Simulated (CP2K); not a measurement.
## Core excitations of 4-hydroxypyridine

Wanted: line positions and strengths at the C K edge of 4-hydroxypyridine.

Program: CP2K 2026.2. Level of theory: linear-response TDDFT with core-valence separation, all-electron GAPW. Results are calculated unless marked as measured.

Report form: the programs' logs are mostly left out.

**1. Starting point**

Bond lengths: O1–C2 1.364 Å, C2–C3 1.385 Å, C3–C4 1.383 Å, C4–N5 1.352 Å, N5–C6 1.351 Å, C2–C7 1.387 Å, C6–C7 1.385 Å, O1–H8 0.971 Å, C3–H9 1.083 Å, C4–H10 1.086 Å, C6–H11 1.086 Å, C7–H12 1.082 Å. Angles: O1–C2–C3 117.8°, O1–C2–C7 121.6°, C3–C2–C7 120.6°, C2–O1–H8 109.0°, C2–C3–C4 117.6°, C2–C3–H9 121.2°, C4–C3–H9 121.1°, C3–C4–N5 123.7°, C3–C4–H10 121.0°, N5–C4–H10 115.3°, C4–N5–C6 116.7°, N5–C6–C7 123.9°, N5–C6–H11 115.1°, C7–C6–H11 121.0°.

**2. Geometry**

The start structure is a rough guess, built from the bonding pattern.

Input file run.inp:

```
&GLOBAL
  PROJECT mol
  RUN_TYPE GEO_OPT
  PRINT_LEVEL LOW
  PREFERRED_DIAG_LIBRARY SCALAPACK
&END GLOBAL
&MOTION
  &GEO_OPT
    OPTIMIZER BFGS
    MAX_ITER 60
    MAX_FORCE 6.0E-4
    MAX_DR 6.0E-3
    RMS_DR 3.0E-3
  &END GEO_OPT
&END MOTION
&FORCE_EVAL
  &DFT
    BASIS_SET_FILE_NAME BASIS_MOLOPT_UZH
    POTENTIAL_FILE_NAME POTENTIAL_UZH
    CHARGE 0
    &MGRID
      CUTOFF 320
      REL_CUTOFF 40
    &END MGRID
    &SCF
      EPS_SCF 1.0E-6
      MAX_SCF 60
    &END SCF
    &XC
      &XC_FUNCTIONAL PBE
      &END XC_FUNCTIONAL
    &END XC
  &END DFT
  &SUBSYS
    &CELL
      ABC 13 13 13
      PERIODIC XYZ
    &END CELL
    &TOPOLOGY
      &CENTER_COORDINATES
      &END CENTER_COORDINATES
    &END TOPOLOGY
    &COORD
      O     2.140000   -0.727500   -0.246100
      C     0.848900   -0.311900   -0.103800
      C    -0.156800   -1.239200   -0.323000
      C    -1.464700   -0.813800   -0.177700
      N    -1.810600    0.447500    0.163900
      C    -0.800000    1.320700    0.368700
      C     0.540300    0.993400    0.248500
      H     2.733800    0.019500   -0.064000
      H     0.072200   -2.261400   -0.598500
      H    -2.295300   -1.495400   -0.336500
      H    -1.108600    2.325900    0.641800
      H     1.300900    1.742200    0.426800
    &END COORD
    &KIND O
      BASIS_SET TZV2P-MOLOPT-PBE-GTH-q6
      POTENTIAL GTH-PBE-q6
    &END KIND
    &KIND C
      BASIS_SET TZV2P-MOLOPT-PBE-GTH-q4
      POTENTIAL GTH-PBE-q4
    &END KIND
    &KIND N
      BASIS_SET TZV2P-MOLOPT-PBE-GTH-q5
      POTENTIAL GTH-PBE-q5
    &END KIND
    &KIND H
      BASIS_SET TZV2P-MOLOPT-PBE-GTH-q1
      POTENTIAL GTH-PBE-q1
    &END KIND
  &END SUBSYS
&END FORCE_EVAL
```

The run is started by

```bash
$ OMP_NUM_THREADS=2 cp2k.psmp -i run.inp -o run.out
```

Elapsed: 5.5 min, on 2 threads of Arm Neoverse V1, shared host; peak memory 1.2 GiB; 9.2 min of CPU time.

The optimisation converged. Bond lengths (Å): O1–C2 1.371, C2–C3 1.400, C2–C7 1.400, C3–C4 1.394, C4–N5 1.348, N5–C6 1.344, C6–C7 1.397, O–H 0.974, C–H 1.089 to 1.093.

**3. C K edge, PBEh(45%), aug-cc-pVDZ**

One atom of each bonding pattern is excited: C2 (bonded to 2 C and O), C3 (bonded to 2 C and H) and C4 (bonded to C, N and H). In this conformer some atoms with the same bonds differ in their surroundings; their lines aren't computed.

Input file run.inp:

```
&GLOBAL
  PROJECT mol
  RUN_TYPE ENERGY
  PRINT_LEVEL LOW
  PREFERRED_DIAG_LIBRARY SCALAPACK
&END GLOBAL
&FORCE_EVAL
  &DFT
    BASIS_SET_FILE_NAME EMSL_BASIS_SETS
    POTENTIAL_FILE_NAME POTENTIAL
    AUTO_BASIS RI_XAS MEDIUM
    CHARGE 0
    &MGRID
      CUTOFF 300
      REL_CUTOFF 50
      NGRIDS 5
    &END MGRID
    &QS
      METHOD GAPW
    &END QS
    &POISSON
      PERIODIC NONE
      PSOLVER WAVELET
    &END POISSON
    &SCF
      SCF_GUESS ATOMIC
      EPS_SCF 1.0E-07
      MAX_SCF 60
    &END SCF
    &XC
      &XC_FUNCTIONAL
        &HYB_GGA_XC_PBEH
          _BETA 0.45
        &END HYB_GGA_XC_PBEH
      &END XC_FUNCTIONAL
      &HF
        FRACTION 0.45
        &MEMORY
          MAX_MEMORY 4800
        &END MEMORY
      &END HF
    &END XC
    &XAS_TDP
      &DONOR_STATES
        DEFINE_EXCITED BY_INDEX
        ATOM_LIST 2 3 4
        STATE_TYPES 1s 1s 1s
        N_SEARCH 7
        LOCALIZE
      &END DONOR_STATES
      TAMM_DANCOFF T
      N_EXCITED 30
      GRID C 150 200
      &KERNEL
        RI_REGION 3
        &XC_FUNCTIONAL
          &HYB_GGA_XC_PBEH
            _BETA 0.45
          &END HYB_GGA_XC_PBEH
        &END XC_FUNCTIONAL
        &EXACT_EXCHANGE
          FRACTION 0.45
        &END EXACT_EXCHANGE
      &END KERNEL
    &END XAS_TDP
    &LOCALIZE
    &END LOCALIZE
  &END DFT
  &SUBSYS
    &CELL
      ABC 14 14 14
      PERIODIC NONE
    &END CELL
    &TOPOLOGY
      &CENTER_COORDINATES
      &END CENTER_COORDINATES
    &END TOPOLOGY
    &COORD
      O     2.150396   -0.778088   -0.263041
      C     0.864627   -0.327578   -0.112054
      C    -0.180636   -1.233168   -0.326998
      C    -1.487812   -0.776728   -0.164968
      N    -1.822420    0.481263    0.184078
      C    -0.800259    1.331250    0.378559
      C     0.547403    0.987982    0.246377
      H     2.762478   -0.041394   -0.084400
      H     0.032655   -2.262794   -0.610110
      H    -2.322475   -1.464024   -0.325207
      H    -1.072105    2.352386    0.658147
      H     1.328149    1.730893    0.419616
    &END COORD
    &KIND O
      BASIS_SET aug-cc-pVDZ
      POTENTIAL ALL
    &END KIND
    &KIND C
      BASIS_SET aug-cc-pVDZ
      POTENTIAL ALL
    &END KIND
    &KIND N
      BASIS_SET aug-cc-pVDZ
      POTENTIAL ALL
    &END KIND
    &KIND H
      BASIS_SET aug-cc-pVDZ
      POTENTIAL ALL
    &END KIND
  &END SUBSYS
&END FORCE_EVAL
```

Wall time 2 min (2 threads); peak memory 2.5 GiB; 3.4 min of CPU time.

206 basis functions. The leading line of an atom is its first one with 35 % of the strongest within 2.5 eV of its lowest line over the strength cut. The first lines with a strength over 0.0015, states within 0.01 eV together:

| atom | energy (eV) | states | strength, one atom |
| --- | --- | --- | --- |
| C2 (bonded to 2 C and O) | 283.02 | 1 | 0.0647 |
|  | 286.28 | 1 | 0.0073 |
|  | 287.07 | 1 | 0.0129 |
|  | 287.91 | 1 | 0.0041 |
|  | 288.93 | 1 | 0.0033 |
|  | 289.05 | 1 | 0.0042 |
|  | 289.12 | 1 | 0.0077 |
| C3 (bonded to 2 C and H) | 281.57 | 1 | 0.0467 |
|  | 284.45 | 1 | 0.0103 |
|  | 284.79 | 1 | 0.0031 |
|  | 285.79 | 1 | 0.0035 |
|  | 286.09 | 1 | 0.0044 |
|  | 286.86 | 1 | 0.0056 |
|  | 286.90 | 1 | 0.0034 |
| C4 (bonded to C, N and H) | 281.74 | 1 | 0.0581 |
|  | 285.33 | 1 | 0.0117 |
|  | 286.75 | 1 | 0.0033 |
|  | 286.95 | 1 | 0.0040 |
|  | 287.76 | 1 | 0.0035 |
|  | 288.07 | 1 | 0.0068 |
|  | 288.40 | 1 | 0.0026 |

On this uncorrected scale the thresholds (GW2X ionisation energy less its shift, from the run below) lie at C2 288.5, C3 286.3 and C4 287.1 eV; lines above them are discretised continuum.

Broadened with Gaussians of full width 0.5 eV, alike atoms added (oscillator strength per eV; rows of zeros left out):

| E (eV) | sum | C2 | C3 | C4 |
| --- | --- | --- | --- | --- |
| 281.00 | 0.003 | 0.000 | 0.003 | 0.000 |
| 281.25 | 0.037 | 0.000 | 0.029 | 0.008 |
| 281.50 | 0.141 | 0.000 | 0.083 | 0.058 |
| 281.75 | 0.169 | 0.000 | 0.061 | 0.108 |
| 282.00 | 0.063 | 0.000 | 0.011 | 0.051 |
| 282.25 | 0.007 | 0.000 | 0.001 | 0.006 |
| 282.50 | 0.006 | 0.006 | 0.000 | 0.000 |
| 282.75 | 0.055 | 0.054 | 0.000 | 0.000 |
| 283.00 | 0.121 | 0.120 | 0.000 | 0.000 |
| 283.25 | 0.068 | 0.068 | 0.000 | 0.000 |
| 283.50 | 0.010 | 0.010 | 0.000 | 0.000 |
| 284.00 | 0.002 | 0.000 | 0.002 | 0.000 |
| 284.25 | 0.013 | 0.000 | 0.013 | 0.000 |
| 284.50 | 0.021 | 0.000 | 0.021 | 0.000 |
| 284.75 | 0.013 | 0.000 | 0.013 | 0.001 |
| 285.00 | 0.011 | 0.000 | 0.004 | 0.007 |
| 285.25 | 0.022 | 0.000 | 0.002 | 0.020 |
| 285.50 | 0.021 | 0.000 | 0.004 | 0.016 |
| 285.75 | 0.015 | 0.001 | 0.010 | 0.005 |
| 286.00 | 0.020 | 0.006 | 0.012 | 0.002 |
| 286.25 | 0.022 | 0.013 | 0.008 | 0.001 |
| 286.50 | 0.019 | 0.009 | 0.006 | 0.004 |
| 286.75 | 0.035 | 0.009 | 0.015 | 0.011 |
| 287.00 | 0.050 | 0.023 | 0.016 | 0.011 |
| 287.25 | 0.031 | 0.018 | 0.008 | 0.005 |
| 287.50 | 0.018 | 0.006 | 0.007 | 0.005 |
| 287.75 | 0.035 | 0.007 | 0.016 | 0.012 |
| 288.00 | 0.045 | 0.008 | 0.018 | 0.020 |
| 288.25 | 0.029 | 0.004 | 0.008 | 0.016 |
| 288.50 | 0.022 | 0.004 | 0.008 | 0.011 |
| 288.75 | 0.039 | 0.011 | 0.013 | 0.014 |
| 289.00 | 0.053 | 0.026 | 0.012 | 0.015 |
| 289.25 | 0.041 | 0.021 | 0.005 | 0.014 |
| 289.50 | 0.024 | 0.011 | 0.003 | 0.010 |
| 289.75 | 0.022 | 0.009 | 0.004 | 0.008 |
| 290.00 | 0.027 | 0.011 | 0.008 | 0.008 |
| 290.25 | 0.034 | 0.014 | 0.011 | 0.008 |
| 290.50 | 0.054 | 0.017 | 0.019 | 0.019 |

**4. GW2X correction, C K edge**

Changed: GW2X switched on. The orbitals of the earlier run with this functional and basis are copied in, so most of the SCF is skipped.

Edit run.inp of step 3 so:

```diff
@@ -25,3 +25,3 @@
     &SCF
-      SCF_GUESS ATOMIC
+      SCF_GUESS RESTART
       EPS_SCF 1.0E-07
@@ -64,2 +64,4 @@
       &END KERNEL
+      &GW2X
+      &END GW2X
     &END XAS_TDP
```

The job ended after 46 s (2 threads; peak memory 2.6 GiB; 80 s of CPU time).

The closing ENERGY line (-321.583 Ha) differs from the SCF total energy (-323.203 Ha); it is printed after the GW2X step and isn't used here.

Against PBEh(45%) in aug-cc-pVDZ, the leading lines move by +5.77 eV (C2, to 288.79), +5.74 eV (C3, to 287.31) and +5.81 eV (C4, to 287.55).

| atom | GW2X shift (eV) | core ionisation energy (eV) | leading line (eV) | term value (eV) |
| --- | --- | --- | --- | --- |
| C2 | 5.77 | 294.22 | 288.79 | 5.43 |
| C3 | 5.75 | 292.01 | 287.31 | 4.70 |
| C4 | 5.81 | 292.93 | 287.55 | 5.38 |

**5. Another basis, C K edge**

Changed: basis from aug-cc-pVDZ to 6-311G**.

Edit run.inp of step 3 so:

```diff
@@ -92,3 +92,3 @@
     &KIND O
-      BASIS_SET aug-cc-pVDZ
+      BASIS_SET 6-311G**
       POTENTIAL ALL
@@ -96,3 +96,3 @@
     &KIND C
-      BASIS_SET aug-cc-pVDZ
+      BASIS_SET 6-311G**
       POTENTIAL ALL
@@ -100,3 +100,3 @@
     &KIND N
-      BASIS_SET aug-cc-pVDZ
+      BASIS_SET 6-311G**
       POTENTIAL ALL
@@ -104,3 +104,3 @@
     &KIND H
-      BASIS_SET aug-cc-pVDZ
+      BASIS_SET 6-311G**
       POTENTIAL ALL
```

The job ended after 64 s (2 threads; peak memory 1.8 GiB; 1.7 min of CPU time).

Against PBEh(45%) in aug-cc-pVDZ, the leading lines move by -0.20 eV (C2, to 282.82), -0.26 eV (C3, to 281.31) and -0.27 eV (C4, to 281.47); the strength of C2's goes from 0.0647 to 0.0675. The next line of C2 over the strength cut lies 3.84 eV higher, against 3.26.

| atom | energy (eV) | states | strength, one atom |
| --- | --- | --- | --- |
| C2 (bonded to 2 C and O) | 282.82 | 1 | 0.0675 |
|  | 286.66 | 1 | 0.0186 |
|  | 287.43 | 1 | 0.0109 |
|  | 289.70 | 1 | 0.0115 |
| C3 (bonded to 2 C and H) | 281.31 | 1 | 0.0483 |
|  | 284.80 | 1 | 0.0225 |
|  | 286.65 | 1 | 0.0048 |
|  | 287.54 | 1 | 0.0111 |
| C4 (bonded to C, N and H) | 281.47 | 1 | 0.0599 |
|  | 285.74 | 1 | 0.0234 |
|  | 287.71 | 1 | 0.0047 |
|  | 288.59 | 1 | 0.0072 |

**6. Full TDDFT, C K edge**

Changed: the Tamm–Dancoff approximation dropped. The orbitals of the earlier run with this functional and basis are copied in, so most of the SCF is skipped.

Edit run.inp of step 3 so:

```diff
@@ -25,3 +25,3 @@
     &SCF
-      SCF_GUESS ATOMIC
+      SCF_GUESS RESTART
       EPS_SCF 1.0E-07
@@ -50,3 +50,3 @@
       &END DONOR_STATES
-      TAMM_DANCOFF T
+      TAMM_DANCOFF F
       N_EXCITED 30
```

It took 42 s on 2 threads; peak memory 2.5 GiB.

Against PBEh(45%) in aug-cc-pVDZ, the leading lines stay where they were.

**7. The C K edge level by level**

| level | exact exchange (%) | C2 (eV) | C3 (eV) | C4 (eV) |
| --- | --- | --- | --- | --- |
| PBEh(45%) | 45 | 283.02 | 281.57 | 281.74 |
| PBEh(45%) + GW2X | 45 | 288.79 | 287.31 | 287.55 |

Leading lines.

**8. Outcome**

```yaml
c_1s_ionisation_energy_pbeh_45_gw2x: C2 294.22, C3 292.01 and C4 292.93 eV
c_k_edge_leading_lines_pbeh_45_gw2x: C2 288.79 eV, C3 287.31 eV and C4 287.55 eV
```

What this shows: At PBEh(45%) + GW2X the leading lines run from C3 (bonded to 2 C and H) to C2 (bonded to 2 C and O) over 1.48 eV. Lines are vertical, at one geometry, with no vibrational structure. GW2X ionisation energies and lines can be off by 1 to 2 eV either way, and a good line position may hide errors that cancel. Atoms with the same bonds but other surroundings in this conformer are left out. These values hold no scalar relativity, about 0.1 eV for C 1s. Rydberg lines, and the discretised continuum above threshold, depend on the basis and the box.

[Logs are printed without paths, hosts, clocks, repeated set-up lines and the standing remarks that a program may print on its own settings, such as how far it seeks lower states.]

[Hosts, paths, dates, database ids (printed as entryN), source tags and the programs' standing remarks are cut or masked in the printed files.]
